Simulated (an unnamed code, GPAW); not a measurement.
# A 6-layer slab of Sr(110): converging a work function

How do cutoff, mesh, smearing and the dipole layer change the work function of a 6-layer slab of Sr(110)?

Program: GPAW 26.7.0 and the unnamed code. Level of theory: unnamed-code plane waves; slab in vacuum with a dipole correction, relaxation, in the first sound run; inputs show where later runs differ. Results are calculated unless marked as measured.

Report form: the programs' logs are mostly left out.

## (1) Starting point

The cell holds 6 atoms: 6 Sr. Its edges and angles: a = 6.080 Å, b = 4.299 Å, c = 24.748 Å, α = 90.0°, β = 90.0°, γ = 90.0°. Vacuum lies along c.

## (2) Relaxation

Forces are removed first; all later runs use this geometry. The lowest 3 atoms are held at bulk positions and keep their forces.

Input file input.yaml:

```yaml
crystal:
  lattice:
    - [6.08, 0.0, 0.0]
    - [0.0, 4.2992092296, 0.0]
    - [0.0, 0.0, 24.748023074]
  atoms:
    - { symbol: Sr, position: [0.5, 0.5, 0.2828508758] }
    - { symbol: Sr, position: [0.0, 0.0, 0.3697105255] }
    - { symbol: Sr, position: [0.5, 0.5, 0.4565701752] }
    - { symbol: Sr, position: [0.0, 0.0, 0.5434298248] }
    - { symbol: Sr, position: [0.5, 0.5, 0.6302894745] }
    - { symbol: Sr, position: [0.0, 0.0, 0.7171491242] }
kpoints:
  mp_grid: { grid: [5, 7, 1] }
hamiltonian:
  xc: pbe
scf:
  occupations: { method: fermi_dirac, width: 0.1 }
efield:
  axis: 3
  dipole_correction: true
  ramp_width: 0.05
relax:
  f_tol: 0.02
  max_steps: 60
  constraints: [{ sites: [0, 1, 2] }]
output:
  write_potential: true
  write_density: true
  volumetric_format: npy
```

Launch:

```sh
dft run input.yaml --threads 4 --pin off --max-ram 8192MiB --backend cpu --events-out ev --progress --plain --runs-dir out
```

Wall time 25 s (4 threads of Intel Xeon Platinum 8488C (Sapphire Rapids), shared host); peak memory 1.1 GiB.

The steps of the relaxation:

```csv
step,energy less that of the first step (eV),largest force component (eV/Å)
1,0.0000,0.0675
2,-0.0026,0.0470
3,-0.0044,0.0056
```

Forces are held to the 4 operations that the run works with; a distortion that breaks them can't arise in this run.

The atoms that moved most (Å):

```csv
atom,dx,dy,dz,length
Sr6,0.000,0.000,-0.116,0.116
Sr5,0.000,0.000,-0.058,0.058
Sr4,0.000,0.000,0.005,0.005
```

Final coordinates:

```xyz
6
Lattice="6.0800 0.0000 0.0000 0.0000 4.2992 0.0000 0.0000 0.0000 24.7480" Properties=species:S:1:pos:R:3
Sr    3.0400    2.1496    7.0000
Sr    0.0000    0.0000    9.1496
Sr    3.0400    2.1496   11.2992
Sr    0.0000    0.0000   13.4539
Sr    3.0400    2.1496   15.5407
Sr    0.0000    0.0000   17.6323
```

Numbers from this step:

* free energy: -21264.1523 eV
* smearing term TS: 0.2736 eV
* symmetry operations: 4
* upper work function: 2.598 eV
* lower work function: 2.595 eV
* dipole along the normal: -4.07e-4 e·Å
* dipole field: -1.14e-4 V/Å
* vacuum level above: 4.006 eV
* vacuum level below: 4.003 eV

The electrostatic potential energy of an electron (with the applied field's), less the Fermi level, planar mean oscillates, so the rows of the table below give means over windows of 2.06 Å about each position, cut where the curve ends. Its maxima inside the range that stand out by 2 % of the span (Å: eV): 8.1: -0.957, 10.2: -0.840, 12.4: -0.819, 14.4: -1.06, 16.5: -1.17. Its minima: 7.0: -8.18, 9.2: -7.78, 11.3: -7.93, 13.5: -7.95, 15.5: -7.90, 17.6: -8.19.

Table of electrostatic potential energy of an electron (with the applied field's), less the Fermi level, planar mean by z; means over each step:

```csv
z (Å),"electrostatic potential energy of an electron (with the applied field's), less the Fermi level, planar mean (eV)"
1.03,2.60
3.09,2.57
5.15,1.65
7.21,-4.15
9.27,-4.02
11.33,-4.06
13.39,-4.09
15.45,-4.11
17.51,-4.18
19.57,1.78
21.63,2.57
23.69,2.60
```

The valence density, planar mean oscillates, so the rows of the table below give means over windows of 2.06 Å about each position, cut where the curve ends. Its maxima inside the range that stand out by 2 % of the span (Å: e/Å³): 7.0: 0.259, 9.2: 0.266, 11.3: 0.265, 13.5: 0.266, 15.5: 0.268, 17.6: 0.259. Its minima: 8.1: 0.0768, 10.2: 0.0762, 12.4: 0.0752, 14.4: 0.0838, 16.6: 0.0832.

Valence density, planar mean against z; means over each step:

```csv
z (Å),"valence density, planar mean (e/Å³)"
1.03,1.4e-5
3.09,5.1e-4
5.15,0.0158
7.21,0.175
9.27,0.183
11.33,0.182
13.39,0.183
15.45,0.186
17.51,0.176
19.57,0.0129
21.63,4.4e-4
23.69,1.3e-5
```

The relaxation lowered the energy of the cell by 0.00445 eV.

## (3) The slab's potential

The work function is the vacuum plateau of the electrostatic potential less the Fermi level; a dipole layer lets the two faces have plateaus of their own.

This step: GPAW, PAW setups; slab in vacuum (GPAW 26.7.0).

Input file run.py:

```python
import json
import numpy as np
from ase import Atoms
from gpaw import GPAW, PW

slab = Atoms(
    ['Sr', 'Sr', 'Sr', 'Sr', 'Sr', 'Sr'],
    positions=[
        [3.04000, 2.14960, 7.00000],
        [0.00000, 0.00000, 9.14960],
        [3.04000, 2.14960, 11.29921],
        [0.00000, -0.00000, 13.45391],
        [3.04000, 2.14960, 15.54069],
        [0.00000, -0.00000, 17.63227]],
    cell=[[6.08, 0.0, 0.0], [0.0, 4.29921, 0.0], [0.0, 0.0, 24.74802]],
    pbc=[True, True, False])

slab.calc = GPAW(mode=PW(400), xc='PBE', kpts={'size': (5, 7, 1), 'gamma': True},
                 occupations={'name': 'fermi-dirac', 'width': 0.1}, nbands='140%',
                 convergence={'density': 1e-05}, maxiter=200,
                 poissonsolver={'dipolelayer': 'xy'},
                 symmetry={'tolerance': 1e-3}, txt='slab.txt')
result = {}
energy = slab.get_potential_energy()
fermi = slab.calc.get_fermi_level()
v = slab.calc.get_electrostatic_potential().mean((0, 1)) - fermi
n = slab.calc.get_pseudo_density().mean((0, 1))
L = slab.cell[2, 2]
z = np.arange(len(v)) * L / len(v)
low, high = slab.positions[:, 2].min(), slab.positions[:, 2].max()
below, above = np.interp([low - 4.8, high + 4.8], z, v)
slopes = [np.interp(x, z, np.gradient(v, z)) for x in (low - 4.8, high + 4.8)]
eps = np.array([[slab.calc.get_eigenvalues(k, s) for k in range(len(slab.calc.get_ibz_k_points()))]
                for s in range(slab.calc.get_number_of_spins())]) - fermi
top, bottom = eps[eps < 0].max(), eps[eps > 0].min()
dipole = slab.get_dipole_moment()[2]
print(f'energy {energy:.4f} eV, Fermi level {fermi:.4f} eV, dipole {dipole:.5f} e A')
print(f'potential 4.8 A off the faces, from the Fermi level: lower {below:.4f} eV, upper {above:.4f} eV')
print(f'slope of the potential there: lower {slopes[0]:.5f}, upper {slopes[1]:.5f} eV/A')
print(f'nearest levels on the mesh: {top:.4f} and {bottom:.4f} eV')
print('magnetic moment', round(slab.get_magnetic_moment(), 3))
result.update(energy=energy, fermi=fermi, dipole=dipole, below=below, above=above, slopes=slopes, edges=[top, bottom],
              z=z.tolist(), v=v.tolist(), n=n.tolist(), positions=slab.positions.tolist(),
              forces=slab.get_forces(apply_constraint=False).tolist(), moments=slab.get_magnetic_moments().tolist())
json.dump(result, open('result.json', 'w'))
```

Launch:

```sh
OMP_NUM_THREADS=1 OPENBLAS_NUM_THREADS=1 python run.py
```

This step gave:

```
dipole along the normal                    : -4.62e-4 e·Å
levels nearest the Fermi level on the mesh : -0.05790, 0.003661 eV from the Fermi level
```

The electrostatic potential energy of an electron (without an applied field's), less the Fermi level, planar mean oscillates, so the rows of the table below give means over windows of 2.11 Å about each position, cut where the curve ends. Its maxima inside the range that stand out by 2 % of the span (Å: eV): 8.1: -0.963, 10.2: -0.821, 12.4: -0.810, 14.5: -1.04, 16.6: -1.15. Its minima: 7.0: -7.09, 9.2: -6.76, 11.3: -6.81, 13.4: -6.81, 15.6: -6.79, 17.6: -7.11.

Table of electrostatic potential energy of an electron (without an applied field's), less the Fermi level, planar mean by z; means over each step:

```csv
z (Å),"electrostatic potential energy of an electron (without an applied field's), less the Fermi level, planar mean (eV)"
1.05,2.60
3.17,2.56
5.28,1.41
7.39,-3.58
9.50,-3.42
11.61,-3.45
13.72,-3.53
15.83,-3.56
17.94,-3.17
20.05,2.21
22.16,2.59
24.27,2.60
```

The pseudo valence density, planar mean oscillates, so the rows of the table below give means over windows of 2.06 Å about each position, cut where the curve ends. Its maxima inside the range that stand out by 2 % of the span (Å: e/Å³): 7.0: 0.303, 9.1: 0.306, 11.3: 0.308, 13.4: 0.308, 15.5: 0.308, 17.5: 0.295. Its minima: 8.0: 0.0755, 10.3: 0.0772, 12.4: 0.0746, 14.4: 0.0826, 16.5: 0.0851.

The pseudo valence density, planar mean by z; means over each step:

```csv
z (Å),"pseudo valence density, planar mean (e/Å³)"
1.03,1.5e-5
3.09,5.1e-4
5.15,0.0157
7.21,0.175
9.27,0.183
11.33,0.182
13.39,0.183
15.45,0.185
17.51,0.176
19.57,0.0130
21.63,4.4e-4
23.69,1.4e-5
```

Force by atom:

```csv
atom,x (eV/Å),y (eV/Å),z (eV/Å),size
Sr1,0.0000,0.0000,0.0625,0.0625
Sr2,0.0000,0.0000,0.0146,0.0146
Sr3,0.0000,0.0000,-0.0870,0.0870
Sr4,0.0000,0.0000,-0.0076,0.0076
Sr5,0.0000,0.0000,0.0042,0.0042
Sr6,0.0000,0.0000,0.0130,0.0130
```

The potential is flat to 0.007 eV/Å where it is read, so the vacuum is wide enough. The geometry is the other program's minimum; here the largest force on a free atom is 0.013 eV/Å.

## (4) Cutoff 200

The cutoff limits how sharply the smooth valence waves can vary, which tells mostly near the atoms.

Edit run.py of step 3 so:

```diff
@@ -17,3 +17,3 @@
 
-slab.calc = GPAW(mode=PW(400), xc='PBE', kpts={'size': (5, 7, 1), 'gamma': True},
+slab.calc = GPAW(mode=PW(200), xc='PBE', kpts={'size': (5, 7, 1), 'gamma': True},
                  occupations={'name': 'fermi-dirac', 'width': 0.1}, nbands='140%',
```

The run finished. A setting was moved off its sound value on purpose, so it serves as a test and not as the result.

The fault put into the input: a cutoff under that of the base run: the energy of the cell lies 1.6 eV from the base value (ecut = 200).

Side by side:

```csv
quantity,this run,sound run,difference
upper work function (eV),2.6008,2.5983,0.00253
lower work function (eV),2.5978,2.5952,0.00262
```

## (5) Cutoff 300

Edit run.py of step 4 so:

```diff
@@ -17,3 +17,3 @@
 
-slab.calc = GPAW(mode=PW(200), xc='PBE', kpts={'size': (5, 7, 1), 'gamma': True},
+slab.calc = GPAW(mode=PW(300), xc='PBE', kpts={'size': (5, 7, 1), 'gamma': True},
                  occupations={'name': 'fermi-dirac', 'width': 0.1}, nbands='140%',
```

The run finished. A setting was moved off its sound value on purpose, so it serves as a test and not as the result.

The fault put into the input: a cutoff under that of the base run: the energy of the cell lies 0.18 eV from the base value (ecut = 300).

Side by side:

```csv
quantity,this run,sound run,difference
upper work function (eV),2.5987,2.5983,3.7e-4
lower work function (eV),2.5954,2.5952,2.2e-4
```

## (6) Cutoff 700: ecut = 700

Edit run.py of step 5 so:

```diff
@@ -17,3 +17,3 @@
 
-slab.calc = GPAW(mode=PW(300), xc='PBE', kpts={'size': (5, 7, 1), 'gamma': True},
+slab.calc = GPAW(mode=PW(700), xc='PBE', kpts={'size': (5, 7, 1), 'gamma': True},
                  occupations={'name': 'fermi-dirac', 'width': 0.1}, nbands='140%',
```

Numbers from this step:

| Quantity | Value |
| --- | --- |
| dipole along the normal | -5.07e-4 e·Å |
| levels nearest the Fermi level on the mesh | -0.05795, 0.003677 eV from the Fermi level |
| upper work function | 2.599 eV |

The electrostatic potential energy of an electron (without an applied field's), less the Fermi level, planar mean oscillates, so the rows of the table below give means over windows of 2.13 Å about each position, cut where the curve ends. Its maxima inside the range that stand out by 2 % of the span (Å: eV): 8.1: -0.952, 10.2: -0.822, 12.4: -0.811, 14.5: -1.04, 16.6: -1.14. Its minima: 7.0: -7.07, 9.1: -6.77, 11.3: -6.85, 13.5: -6.86, 15.5: -6.81, 17.6: -7.11.

Electrostatic potential energy of an electron (without an applied field's), less the Fermi level, planar mean against z; means over each step:

z (Å), electrostatic potential energy of an electron (without an applied field's), less the Fermi level, planar mean (eV) and a bar from the least value:
```
     1.06       2.60 ##############################
     3.19       2.56 ##############################
     5.32       1.30 ########################
     7.46      -3.57 
     9.58      -3.39 #
    11.71      -3.42 #
    13.84      -3.53 
    15.97      -3.58 
    18.11      -2.84 ####
    20.23       2.31 #############################
    22.36       2.60 ##############################
    24.50       2.60 ##############################
```

The pseudo valence density, planar mean oscillates, so the rows of the table below give means over windows of 2.17 Å about each position, cut where the curve ends. Its maxima inside the range that stand out by 2 % of the span (Å: e/Å³): 7.0: 0.302, 9.1: 0.311, 11.3: 0.310, 13.5: 0.311, 15.5: 0.308, 17.6: 0.304. Its minima: 8.0: 0.0755, 10.2: 0.0746, 12.4: 0.0746, 14.5: 0.0819, 16.6: 0.0823.

The pseudo valence density, planar mean by z; means over each step:

z (Å), pseudo valence density, planar mean (e/Å³) and a bar:
```
     1.08      0.000 
     3.25      0.001 
     5.42      0.033 #####
     7.59      0.175 ############################
     9.77      0.179 #############################
    11.93      0.178 #############################
    14.11      0.184 ##############################
    16.27      0.185 ##############################
    18.45      0.122 ####################
    20.62      0.002 
    22.79      0.000
```

Force by atom:

```csv
atom,x (eV/Å),y (eV/Å),z (eV/Å),size
Sr1,0.0000,0.0000,0.0620,0.0620
Sr2,0.0000,0.0000,0.0148,0.0148
Sr3,0.0000,0.0000,-0.0864,0.0864
Sr4,0.0000,0.0000,-0.0070,0.0070
Sr5,0.0000,0.0000,0.0046,0.0046
Sr6,0.0000,0.0000,0.0137,0.0137
```

The upper face's work function is 2.599 eV, against 2.598 eV in the first plane-wave PBE run at this geometry.

## (7) K mesh 2×2

The mesh in the plane samples the bands: a metal's Fermi level needs it dense, and band edges must lie on it.

Edit run.py of step 6 so:

```diff
@@ -17,3 +17,3 @@
 
-slab.calc = GPAW(mode=PW(700), xc='PBE', kpts={'size': (5, 7, 1), 'gamma': True},
+slab.calc = GPAW(mode=PW(400), xc='PBE', kpts={'size': (2, 2, 1), 'gamma': True},
                  occupations={'name': 'fermi-dirac', 'width': 0.1}, nbands='140%',
```

The run finished with changed settings (kpts = [2, 2]); it serves as a test.

Side by side:

```csv
quantity,this run,sound run,difference
upper work function (eV),2.5131,2.5983,-0.0852
lower work function (eV),2.5098,2.5952,-0.0854
```

One result that differs is the lower work function, 2.51 eV against 2.60 eV.

## (8) K mesh 3×4

Edit run.py of step 7 so:

```diff
@@ -17,3 +17,3 @@
 
-slab.calc = GPAW(mode=PW(400), xc='PBE', kpts={'size': (2, 2, 1), 'gamma': True},
+slab.calc = GPAW(mode=PW(400), xc='PBE', kpts={'size': (3, 4, 1), 'gamma': True},
                  occupations={'name': 'fermi-dirac', 'width': 0.1}, nbands='140%',
```

The run finished with changed settings (kpts = [3, 4]); it serves as a test.

The two runs compared:

```csv
quantity,this run,sound run,difference
upper work function (eV),2.5981,2.5983,-2.3e-4
lower work function (eV),2.5960,2.5952,8.4e-4
```

## (9) K mesh 8×10: kpts = [8, 10]

Edit run.py of step 8 so:

```diff
@@ -17,3 +17,3 @@
 
-slab.calc = GPAW(mode=PW(400), xc='PBE', kpts={'size': (3, 4, 1), 'gamma': True},
+slab.calc = GPAW(mode=PW(400), xc='PBE', kpts={'size': (8, 10, 1), 'gamma': True},
                  occupations={'name': 'fermi-dirac', 'width': 0.1}, nbands='140%',
```

Numbers from this step:

```yaml
dipole_along_the_normal: -4.60e-4 e·Å
levels_nearest_the_fermi_level_on_the_mesh: -2.52e-4, 0.003763 eV from the Fermi level
upper_work_function: 2.596 eV
lower_work_function: 2.593 eV
```

The upper face's work function is 2.596 eV, against 2.598 eV in the first plane-wave PBE run at this geometry.

(Part 1 of 2 ends here.)

[Logs are printed without paths, hosts, clocks, repeated set-up lines and the standing remarks that a program may print on its own settings, such as how far it seeks lower states.]

[Hosts, paths, dates, database ids (printed as entryN), source tags and the programs' standing remarks are cut or masked in the printed files.]
